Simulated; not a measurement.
Computed results, one entry a study.

**Lattice dynamics of BiAu3 (built on the sites of a database entry of Cu3Sb)**

Symmetry: Fm-3m, No. 225, cubic system. Conventional cell: a = 6.767 Å, b = 6.767 Å, c = 6.767 Å, α = 90.00°, β = 90.00°, γ = 90.00°. Au has 8 Au at 2.93 Å nearest. Au has 4 Au at 2.93 Å and 4 Bi at 2.93 Å nearest. Bi has 8 Au at 2.93 Å nearest. Farther neighbours are not listed.

* method: DFT LDA, scalar-relativistic, plane waves, norm-conserving pseudopotentials
* program: unnamed code
* settings of one run: cutoff 1034.03 eV, 12×12×12 k-mesh, Methfessel-Paxton occupations, smearing width 0.2 eV
* cost: 4 runs, 7 min in all on 8 threads of AMD EPYC 7571, shared host (the runs of this entry)
* notes: The structure was built from a prototype and need not be the compound’s stable phase. With no gap, or one that is small against the smearing, the frequencies hang on the k mesh and the smearing, most of all near Kohn anomalies. Spin-orbit coupling is left out, which can matter for the heavy elements here. The starting cell was built on a prototype and not taken from a measurement, so the phase need not exist. These are harmonic frequencies at zero temperature: anharmonic shifts, linewidths and thermal expansion are left out.
* space group after relaxation (within 0.01 Å): Fm-3m
* volume per atom: 19.4 Å³
* electronic character: no gap on this mesh
* highest optical mode at the zone centre (no LO-TO term): 88.5 cm⁻¹
* lowest optical zone-centre mode: 54.7 cm⁻¹
* imaginary modes at Γ (the only wavevector solved): none

The structure is stable against zone-centre distortions, since no mode there is imaginary; other wavevectors were not solved, so zone-boundary instabilities are untested. The optical modes at Γ span 55 to 88 cm⁻¹.

[Hosts, paths, dates, database ids (printed as entryN), source tags and the programs' standing remarks are cut or masked in the printed files.]
